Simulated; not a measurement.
## The alpha-Ga2Se3 ferroelectric layer monolayer between two gates

Wanted: Fermi level and gate voltage of the alpha-Ga2Se3 ferroelectric layer monolayer as it is charged.

Method: plane-wave DFT, PBE-D3(BJ), built-in PAW.

**1. Set-up**

The cell holds 5 atoms: 3 Se and 2 Ga. Its edges and angles: a = 3.840 Å, b = 3.840 Å, c = 44.170 Å, α = 90.0°, β = 90.0°, γ = 120.0°. Vacuum lies along c.

**2. Relaxing the slab**

The starting cell is a guess, so the in-plane lattice and the atoms are relaxed first, with the slab cut off from its images along the normal.

Input file input.yaml:

```yaml
crystal:
  lattice:
    - [3.84, 0.0, 0.0]
    - [-1.92, 3.3255375505, 0.0]
    - [0.0, 0.0, 44.1701484463]
  atoms:
    - { symbol: Se, position: [0.0, 0.0, 0.425626824] }
    - { symbol: Ga, position: [0.3333333333, 0.6666666667, 0.4536891258] }
    - { symbol: Se, position: [0.3333333333, 0.6666666667, 0.5084772595] }
    - { symbol: Ga, position: [0.6666666667, 0.3333333333, 0.5460735201] }
    - { symbol: Se, position: [0.0, 0.0, 0.574373176] }
  periodic: [true, true, false]
kpoints:
  mp_grid: { grid: [12, 12, 1] }
hamiltonian:
  xc: pbe
  dispersion: d3bj
scf:
  occupations: { method: fermi_dirac, width: 0.05 }
  convergence: { dr2_threshold: 1.0e-09 }
relax:
  f_tol: 0.004
  max_steps: 90
  cell: {}
output:
  write_potential: true
  write_density: true
  volumetric_format: npy
```

Run with:

```console
> dft run input.yaml --threads 4 --pin off --max-ram 16384MiB --backend cpu --events-out ev --progress --plain --runs-dir out
```

Numbers of over 12 decimals in the logs are rounded to 6 here.

Output:

```text
Warning: relax.cell: scf.convergence.dr2_threshold = 1e-9 eV is looser than the 1.82103044212e-10 eV advised for a relaxation that steers and ends on the stress (1e-10 eV for each atom of the cell: 5, times the square of relax.cell.stress_2d_tol = 0.05 N/m over 16.6 Å (the atoms' height at the walk's start and 5 Å past either face), 3.017e-2 GPa, over a crystal's default 0.05). What an SCF threshold leaves in a stress goes as its square root, and in the free energy as the threshold itself, and one threshold admits the most on a small cell: [figures from the program's tests cut] Set scf.convergence.dr2_threshold to 1.82103044212e-10 eV or tighter. [rest of the remark cut]
Engine: dft, aarch64-unknown-linux-gnu
Pseudopotentials: kind: paw
Pseudopotential: Se, paw, valence charge 16, recommended cutoff 420 eV (normal), Se.paw
Pseudopotential: Ga, paw, valence charge 13, recommended cutoff 420 eV (normal), Ga.paw
Functional definition: PBE
  parameter kappa = 0.804
  parameter beta = 0.066725
  exchange = pbe_x(kappa = kappa, mu = beta*pi^2/3)
  correlation = pbe_c(beta = beta)
Crystal: 5 atoms, lattice volume = 564.056 Å³
Basis set: ecut = 420 eV, 10983 PW (Γ), exchange–correlation on 54×54×600 points (8 copies of the dense FFT grid, shifted against one another)
Bands: 45, of which v1, the nominal top of the filled ones, is band 37 counted from 1 (36 counted from 0)
Symmetry: 6 space group operations
Space group: P3m1 (ITA 156), of the structure as read, at distance tolerance 8.3e-5 Å
k-points: 19 of 144 (time reversal used)
Non-local potential: Se, projectors of the file, l = 0: 2, l = 1: 2, l = 2: 3, l = 3: 1
Non-local potential: Ga, projectors of the file, l = 0: 2, l = 1: 2, l = 2: 3, l = 3: 1
PAW form: soft (Blöchl's): semilocal exchange-correlation on the pseudo side does not see the compensation charge
PAW one-centre angular grid: Se, 590 points (default); XC on 64 Gauss nodes
PAW one-centre angular grid: Ga, 590 points (default); XC on 64 Gauss nodes
Initial density: superposition of atomic densities (neutral atoms: chi_scale 0, normalization atom), corrected by the library's trained network
Initial wavefunctions: pseudopotential atomic-orbital guess
Functional: x = pbe(κ = 0.804, μ = 0.219515), c = pbe(β = 0.066725)
SCF iter   1: F=—  HF=-23977.003235 eV  |F-HF|=—  |Δ(HF+E_count)|=         —  Δρ=1.31e-3  dr2=1.71e-1  ethr=1.77e-3  ⟨swp⟩=11.4  Hψ=4167  notcnv=0  defer=19
preconditioner: auto → Resta (q_TF=auto, 1.945 Å⁻¹)  ε∞=1.5  [insulator: Δε(μ)=1.099 eV  Ē_g=14.081 eV  σ=0.050 eV  W_gap=1.00  n_scr=68 (ndim 8)  ℏωp=10.4 eV  f_vac=0.770  D(μ)=0.00/eV (n_scr^D=0)  ε∞_Penn≈1.5  vacuum switching on, ρ_ref=1.4e-2 e/Å³]
SCF iter   2: F=—  HF=-23977.101275 eV  |F-HF|=—  |Δ(HF+E_count)|=   9.80e-2  Δρ=3.51e-3  dr2=1.61e0  ethr=2.31e-4  ⟨swp⟩=4.8  Hψ=1798  notcnv=0  defer=42  recentre
SCF iter   3: F=—  HF=-23976.983212 eV  |F-HF|=—  |Δ(HF+E_count)|=   1.18e-1  Δρ=4.76e-4  dr2=1.52e-2  ethr=2.31e-4  ⟨swp⟩=4.4  Hψ=1371  notcnv=0  defer=42
SCF iter   4: F=—  HF=-23976.982336 eV  |F-HF|=—  |Δ(HF+E_count)|=   8.76e-4  Δρ=2.61e-4  dr2=5.71e-4  ethr=2.05e-5  ⟨swp⟩=2.0  Hψ=1115  notcnv=0  defer=40
SCF iter   5: F=—  HF=-23976.982851 eV  |F-HF|=—  |Δ(HF+E_count)|=   5.15e-4  Δρ=1.36e-4  dr2=2.59e-4  ethr=7.71e-7  ⟨swp⟩=3.1  Hψ=1708  notcnv=0  defer=40
SCF iter   6: F=—  HF=-23976.982984 eV  |F-HF|=—  |Δ(HF+E_count)|=   1.33e-4  Δρ=1.34e-4  dr2=1.52e-4  ethr=3.50e-7  ⟨swp⟩=2.6  Hψ=1385  notcnv=0  defer=40
SCF iter   7: F=—  HF=-23976.982948 eV  |F-HF|=—  |Δ(HF+E_count)|=   3.65e-5  Δρ=6.72e-5  dr2=8.17e-5  ethr=2.05e-7  ⟨swp⟩=2.2  Hψ=1236  notcnv=0  defer=40
SCF iter   8: F=—  HF=-23976.982952 eV  |F-HF|=—  |Δ(HF+E_count)|=   4.11e-6  Δρ=2.62e-5  dr2=1.02e-5  ethr=1.10e-7  ⟨swp⟩=2.0  Hψ=1171  notcnv=0  defer=40
SCF iter   9: F=—  HF=-23976.982947 eV  |F-HF|=—  |Δ(HF+E_count)|=   4.57e-6  Δρ=9.70e-6  dr2=1.10e-6  ethr=1.38e-8  ⟨swp⟩=2.3  Hψ=1299  notcnv=0  defer=40
SCF iter  10: F=—  HF=-23976.982929 eV  |F-HF|=—  |Δ(HF+E_count)|=   1.82e-5  Δρ=2.08e-6  dr2=6.91e-8  ethr=1.48e-9  ⟨swp⟩=2.8  Hψ=1558  notcnv=0  defer=41
SCF iter  11: F=—  HF=-23976.982929 eV  |F-HF|=—  |Δ(HF+E_count)|=   4.58e-9  Δρ=8.66e-7  dr2=3.23e-8  ethr=9.34e-11  ⟨swp⟩=2.8  Hψ=1336  notcnv=0  defer=41
SCF iter  12: F=—  HF=-23976.982929 eV  |F-HF|=—  |Δ(HF+E_count)|=   6.38e-9  Δρ=3.79e-7  dr2=6.80e-9  ethr=4.37e-11  ⟨swp⟩=2.2  Hψ=995  notcnv=0  defer=41
SCF iter  13: F=-23976.982929 eV  HF=-23976.982929 eV  |F-HF|=1.83e-9  |Δ(HF+E_count)|=  7.24e-10  Δρ=1.71e-7  dr2=1.82e-10  ethr=1.35e-12  ⟨swp⟩=8.3  Hψ=5755  notcnv=0
SCF 1 converged in 13 iterations: F = -23976.982929 eV  dr2 = 1.82e-10
  greatest PAW one-centre occupation: 1.000 electrons in one spin orbital (limit 2), on the Se atom at site 4 (counted from 0), in its partial waves of l = 2
relax step   1: F+E_penalty+E_count = -23976.98292912 eV  Δ(F+E_penalty+E_count) = +0.000e0 eV  max|allowed force component| = 7.779e-1 eV/Å  Δτ_max = 0.0000 Å  P = -2.502 N/m  Ω = 564.056 Å³  fix = [c, alpha, beta]  reactions: c -0.000 N/m  (13 SCF iters, accepted)
Crystal: 5 atoms, lattice volume = 558.676 Å³
Basis set: ecut = 420 eV, 10899 PW (Γ), exchange–correlation on 54×54×600 points (8 copies of the dense FFT grid, shifted against one another)
Initial density: handed on by an earlier stage of this run
Initial wavefunctions: those handed on with the density
iter 1 solved again at ethr=2.38e-4 eV; its pass at ethr=3.10e-3 eV (dr2=1.76e-1 eV) is discarded
SCF iter   1: F=—  HF=-23977.088744 eV  |F-HF|=—  |Δ(HF+E_count)|=         —  Δρ=5.30e-3  dr2=1.78e-1  ethr=2.38e-4  ⟨swp⟩=3.6  Hψ=4349  notcnv=0
preconditioner: auto → Resta (q_TF=auto, 1.948 Å⁻¹)  ε∞=1.5  [insulator: Δε(μ)=1.075 eV  Ē_g=14.338 eV  σ=0.050 eV  W_gap=1.00  n_scr=68 (ndim 8)  ℏωp=10.4 eV  f_vac=0.778  D(μ)=0.00/eV (n_scr^D=0)  ε∞_Penn≈1.5  vacuum switching on, ρ_ref=1.5e-2 e/Å³]
SCF iter   2: F=—  HF=-23977.153916 eV  |F-HF|=—  |Δ(HF+E_count)|=   6.52e-2  Δρ=3.81e-3  dr2=1.11e0  ethr=2.38e-4  ⟨swp⟩=5.1  Hψ=2374  notcnv=0  defer=48  recentre
preconditioner: auto → LDOS  [insulator: Δε(μ)=0.327 eV  Ē_g=14.097 eV  σ=0.050 eV  W_gap=0.86  n_scr=68 (ndim 8)  ℏωp=10.4 eV  f_vac=0.778  D(μ)=0.07/eV (n_scr^D=2)  ε∞_Penn≈1.5  β→1.0]
SCF iter   3: F=—  HF=-23977.078493 eV  |F-HF|=—  |Δ(HF+E_count)|=   7.54e-2  Δρ=3.84e-3  dr2=9.42e-2  ethr=2.38e-4  ⟨swp⟩=5.2  Hψ=1481  notcnv=0  defer=55
SCF iter   4: F=—  HF=-23977.070131 eV  |F-HF|=—  |Δ(HF+E_count)|=   8.36e-3  Δρ=1.30e-3  dr2=5.01e-3  ethr=1.27e-4  ⟨swp⟩=3.5  Hψ=1418  notcnv=0  defer=51
[...]
SCF iter   3: F=—  HF=-23977.089839 eV  |F-HF|=—  |Δ(HF+E_count)|=   6.48e-3  Δρ=1.15e-3  dr2=9.60e-3  ethr=2.46e-5  ⟨swp⟩=3.5  Hψ=1277  notcnv=0  defer=44
SCF iter   4: F=—  HF=-23977.088984 eV  |F-HF|=—  |Δ(HF+E_count)|=   8.55e-4  Δρ=6.76e-4  dr2=1.15e-3  ethr=1.30e-5  ⟨swp⟩=2.3  Hψ=971  notcnv=0  defer=42
SCF iter   5: F=—  HF=-23977.088965 eV  |F-HF|=—  |Δ(HF+E_count)|=   1.91e-5  Δρ=9.99e-5  dr2=4.80e-5  ethr=1.55e-6  ⟨swp⟩=2.9  Hψ=1358  notcnv=0  defer=42
SCF iter   6: F=—  HF=-23977.088980 eV  |F-HF|=—  |Δ(HF+E_count)|=   1.58e-5  Δρ=3.77e-5  dr2=7.34e-6  ethr=6.48e-8  ⟨swp⟩=2.4  Hψ=1488  notcnv=0  defer=42
SCF iter   7: F=—  HF=-23977.088981 eV  |F-HF|=—  |Δ(HF+E_count)|=   7.89e-7  Δρ=1.31e-5  dr2=6.43e-7  ethr=9.92e-9  ⟨swp⟩=2.8  Hψ=1603  notcnv=0  defer=42
SCF iter   8: F=—  HF=-23977.088962 eV  |F-HF|=—  |Δ(HF+E_count)|=   1.89e-5  Δρ=5.62e-6  dr2=1.12e-7  ethr=8.68e-10  ⟨swp⟩=2.8  Hψ=1448  notcnv=0  defer=43
SCF iter   9: F=—  HF=-23977.088962 eV  |F-HF|=—  |Δ(HF+E_count)|=   2.32e-8  Δρ=1.45e-6  dr2=9.65e-9  ethr=1.51e-10  ⟨swp⟩=2.8  Hψ=1403  notcnv=0  defer=43
SCF iter  10: F=-23977.088962 eV  HF=-23977.088962 eV  |F-HF|=1.34e-9  |Δ(HF+E_count)|=   4.51e-9  Δρ=3.70e-7  dr2=4.41e-10  ethr=1.35e-12  ⟨swp⟩=8.9  Hψ=6435  notcnv=0
SCF 3 converged in 10 iterations: F = -23977.088962 eV  dr2 = 4.41e-10
relax step   3: F+E_penalty+E_count = -23977.08896233 eV  Δ(F+E_penalty+E_count) = -1.941e-2 eV  max|allowed force component| = 1.443e-1 eV/Å  Δτ_max = 0.0608 Å  P = -0.343 N/m  Ω = 552.924 Å³  energy of the carried Pulay correction = +3.997e-4 eV  fix = [c, alpha, beta]  reactions: c -0.000 N/m  (10 SCF iters, accepted)
[...]
relax step   4: F+E_penalty+E_count = -23977.09065189 eV  Δ(F+E_penalty+E_count) = -1.690e-3 eV  max|allowed force component| = 5.495e-2 eV/Å  Δτ_max = 0.0052 Å  P = -0.132 N/m  Ω = 550.812 Å³  energy of the carried Pulay correction = +4.764e-4 eV  fix = [c, alpha, beta]  reactions: c -0.000 N/m  (9 SCF iters, accepted)
[...]
relax step   5: F+E_penalty+E_count = -23977.09097054 eV  Δ(F+E_penalty+E_count) = -3.186e-4 eV  max|allowed force component| = 2.247e-3 eV/Å  Δτ_max = 0.0038 Å  P = -0.011 N/m  Ω = 549.864 Å³  energy of the carried Pulay correction = +5.109e-4 eV  fix = [c, alpha, beta]  reactions: c -0.000 N/m  (8 SCF iters, accepted)
Initial wavefunctions: pseudopotential atomic-orbital guess (no wavefunctions were taken with the density)
iter 1 solved again at ethr=6.11e-7 eV; its pass at ethr=3.10e-3 eV (dr2=4.52e-4 eV) is discarded
SCF iter   1: F=—  HF=-23977.090419 eV  |F-HF|=—  |Δ(HF+E_count)|=         —  Δρ=1.16e-5  dr2=2.34e-7  ethr=6.11e-7  ⟨swp⟩=4.9  Hψ=7363  notcnv=0
eigensolver tolerance schedule: the retry pair's looser diagonalisation over-reported the residual by 1931.71 of it (diagonalisation noise at 0.62 of the residual, at the tolerance the schedule requests for it); recorded, not acted on — ethr = c·dr2/N_el stays at c = 1.0e-1
preconditioner: auto → Resta (q_TF=auto, 1.953 Å⁻¹)  ε∞=1.5  [insulator: Δε(μ)=1.041 eV  Ē_g=14.271 eV  σ=0.050 eV  W_gap=1.00  n_scr=56 (ndim 8)  ℏωp=10.5 eV  f_vac=0.774  D(μ)=0.00/eV (n_scr^D=0)  ε∞_Penn≈1.5  vacuum switching on, ρ_ref=1.5e-2 e/Å³]
SCF iter   2: F=—  HF=-23977.090416 eV  |F-HF|=—  |Δ(HF+E_count)|=   3.27e-6  Δρ=1.10e-5  dr2=3.01e-7  ethr=3.16e-10  ⟨swp⟩=4.3  Hψ=2549  notcnv=0
SCF iter   3: F=—  HF=-23977.090416 eV  |F-HF|=—  |Δ(HF+E_count)|=   8.27e-8  Δρ=2.48e-6  dr2=2.98e-7  ethr=3.16e-10  ⟨swp⟩=2.0  Hψ=1273  notcnv=0
SCF iter   4: F=—  HF=-23977.090416 eV  |F-HF|=—  |Δ(HF+E_count)|=   7.43e-8  Δρ=3.26e-6  dr2=1.25e-6  ethr=3.16e-10  ⟨swp⟩=3.6  Hψ=1404  notcnv=0  recentre
SCF iter   5: F=—  HF=-23977.090416 eV  |F-HF|=—  |Δ(HF+E_count)|=   1.01e-7  Δρ=1.17e-6  dr2=6.70e-8  ethr=3.16e-10  ⟨swp⟩=2.3  Hψ=1009  notcnv=0
SCF iter   6: F=—  HF=-23977.090416 eV  |F-HF|=—  |Δ(HF+E_count)|=   6.37e-9  Δρ=3.29e-7  dr2=3.66e-9  ethr=9.06e-11  ⟨swp⟩=1.9  Hψ=1058  notcnv=0
SCF iter   7: F=-23977.090416 eV  HF=-23977.090416 eV  |F-HF|=4.58e-10  |Δ(HF+E_count)|=  2.00e-10  Δρ=1.25e-7  dr2=7.61e-11  ethr=1.35e-12  ⟨swp⟩=11.2  Hψ=6758  notcnv=0
SCF 6 converged in 7 iterations: F = -23977.090416 eV  dr2 = 7.61e-11
relax step   6: F+E_penalty+E_count = -23977.09041605 eV  Δ(F+E_penalty+E_count) = +5.545e-4 eV  max|allowed force component| = 2.252e-3 eV/Å  Δτ_max = 0.0000 Å  P = -0.009 N/m  Ω = 549.864 Å³  fix = [c, alpha, beta]  reactions: c -0.000 N/m  stress off target by 8.75e-3 N/m on what of the cell is left free  SCF on the basis re-selected at this cell (its energy is not comparable with the rows above)  (7 SCF iters)
basis re-selected at this cell: Δ(F+E_penalty+E_count) = +5.545e-4 eV, ΔP = +0.002 N/m vs the last step (what re-selecting the basis moved, of the pressure what is left beyond the Pulay correction that the steps carried, after the strain that the cell walked since its last selection, with what the two solves' SCF thresholds leave and, on support functions, any second-order correction that the steps lacked; it is no m [...]
SCF converged after 7 iterations
Free energy (F): -23977.090416 eV
Harris-Foulkes:  -23977.090416 eV  (|F-HF|=4.58e-10)
Internal energy: -23977.090414 eV  (E = F + TS)
E sigma→0 (E₀):  -23977.090415 eV
Entropy (-TS):   -0.000002 eV (-0.000 meV/atom)
Fermi energy:    -4.854022 eV
--- Per-component energies (eV) ---
  E_band       = -2243.459047
  E_kinetic    = 586.316656
  E_local      = -339365.676970  (includes V_loc(G=0)·N_el)
  E_nonlocal   = -934.066144
  E_hartree    = 169026.144071
  E_xc         = -449.361292
  E_vxc        = -408.726321  (∫ρ·V_xc dr)
  E_paw        = -9716.197551  (= ΣΔE_a)
  E_vpaw       = -173.593498  (= ΣTr[D̂ρ^β])
  E_aug_tail   = -0.002021  (compensation charges beyond the density's cutoff)
  E_ewald      = 156877.042754
  E_disp       = -1.289918  (pairwise vdW)
  E_smearing   = -0.000002  (= −TS)
  E_closure    = 0.000000  (closes the sum)
  Σ components = -23977.090416   (vs F -23977.090416, Δ=0.00e0)
--- Forces (eV/Å), atoms counted from 1 ---
  atom   1  Se     0.00000000    -0.00000000    -0.00112567
  atom   2  Ga     0.00000000     0.00000000     0.00039726
  atom   3  Se    -0.00000000    -0.00000000     0.00225244
  atom   4  Ga     0.00000000     0.00000000    -0.00207007
  atom   5  Se     0.00000000     0.00000000     0.00054737
  max |Σ_I F_I| component: 1.33e-6 eV/Å
--- 2D stress c σ (N/m, compression-positive) ---
       -0.008754      -0.000000      -0.000000
       -0.000000      -0.008754      -0.000000
       -0.000000      -0.000000      -0.000000
  P = ½ c Tr σ = -0.0088 N/m
--- Band table (eV; the first three rows and the last of 19) ---
  k-point 0: bands = [... 33 lower, -5.7664, -5.7664, -5.6291, -5.6291, -4.3844, -3.3758, -1.7056, -1.0227, ... 4 higher]
  k-point 1: bands = [... 33 lower, -6.3990, -6.0724, -5.8467, -5.4713, -3.9346, -2.9691, -1.4289, -1.2405, ... 4 higher]
  k-point 2: bands = [... 33 lower, -6.7698, -6.5037, -6.3440, -5.4258, -3.4384, -2.6917, -1.7036, -0.8527, ... 4 higher]
  k-point 18: bands = [... 33 lower, -8.2739, -7.9020, -7.4739, -5.9686, -3.4721, -2.9219, -1.2953, -0.4149, ... 4 higher]
  the weakly bound empty levels are not read free of the cell's end (no_gap_told)
--- Relaxed structure (5 steps of the walk, 5 accepted, 1 SCFs on fresh bases) ---
  F+E_penalty+E_count = -23977.09041605 eV   max|allowed force component| = 2.252e-3 eV/Å   (the final SCF, on the basis selected at the relaxed cell)
  cell:  # Å, volume = 549.8645 Å³
    - [3.791387, 0.0, 0]
    - [-1.895693, 3.283437, 0]
    - [0, 0, 44.1701484463]
  atoms:
    - { symbol: Se, position: [-1.0057307056529377e-17, -3.3306690739077814e-17, 0.428845] }
    - { symbol: Ga, position: [0.333333, 0.666667, 0.454971] }
    - { symbol: Se, position: [0.333333, 0.666667, 0.507990] }
    - { symbol: Ga, position: [0.666667, 0.333333, 0.544022] }
    - { symbol: Se, position: [-1.769615095615449e-17, -3.330669073907782e-17, 0.572411] }
```

It took 83 s on 4 threads of Arm Neoverse V1, shared host; peak memory 1.1 GiB.

Relaxation path:

| step | energy less that of the first step (eV) | largest force component (eV/Å) | volume (Å³) |
| --- | --- | --- | --- |
| 1 | 0.0000 | 0.7779 | 564.06 |
| 2 | -0.0866 | 0.4446 | 558.68 |
| 3 | -0.1060 | 0.1443 | 552.92 |
| 4 | -0.1077 | 0.0549 | 550.81 |
| 5 | -0.1080 | 0.0022 | 549.86 |
| 6* | -0.1075 | 0.0023 | 549.86 |

Relaxation steps marked * repeat the geometry before them on a plane-wave basis chosen anew for their cell, so energy and pressure can jump there.

Forces are held to the 6 operations that the run works with; a distortion that breaks them can't arise in this run.

| cell as run | before | after | change |
| --- | --- | --- | --- |
| a (Å) | 3.840 | 3.791 | -1.3 % |
| b (Å) | 3.840 | 3.791 | -1.3 % |

The atoms that moved most (Å, along periodic axes as changes of fractional coordinates times the final cell, across vacuum about the mean position):

```
atom     dx     dy      dz  length
 Se1  0.000  0.000   0.142   0.142
 Ga4  0.000  0.000  -0.091   0.091
 Se5  0.000  0.000  -0.087   0.087
 Ga2  0.000  0.000   0.057   0.057
 Se3  0.000  0.000  -0.022   0.022
```

Final coordinates:

```xyz
5
Lattice="3.7914 0.0000 0.0000 -1.8957 3.2834 0.0000 0.0000 0.0000 44.1701" Properties=species:S:1:pos:R:3
Se    0.0000    0.0000   18.9422
Ga    0.0000    2.1890   20.0961
Se    0.0000    2.1890   22.4380
Ga    1.8957    1.0945   24.0295
Se    0.0000    0.0000   25.2835
```

The lattice constant a goes from 3.840 to 3.791 Å.

[end of part 1 of 4]

[Logs are printed without paths, hosts, clocks, repeated set-up lines and the standing remarks that a program may print on its own settings, such as how far it seeks lower states.]

[Hosts, paths, dates, database ids (printed as entryN), source tags and the programs' standing remarks are cut or masked in the printed files.]

[Maps of the electrostatic potential energy from the program leave out the sawtooth potential of an applied field or a dipole correction, so their vacuum need not be flat; planar profiles and work functions include it.]
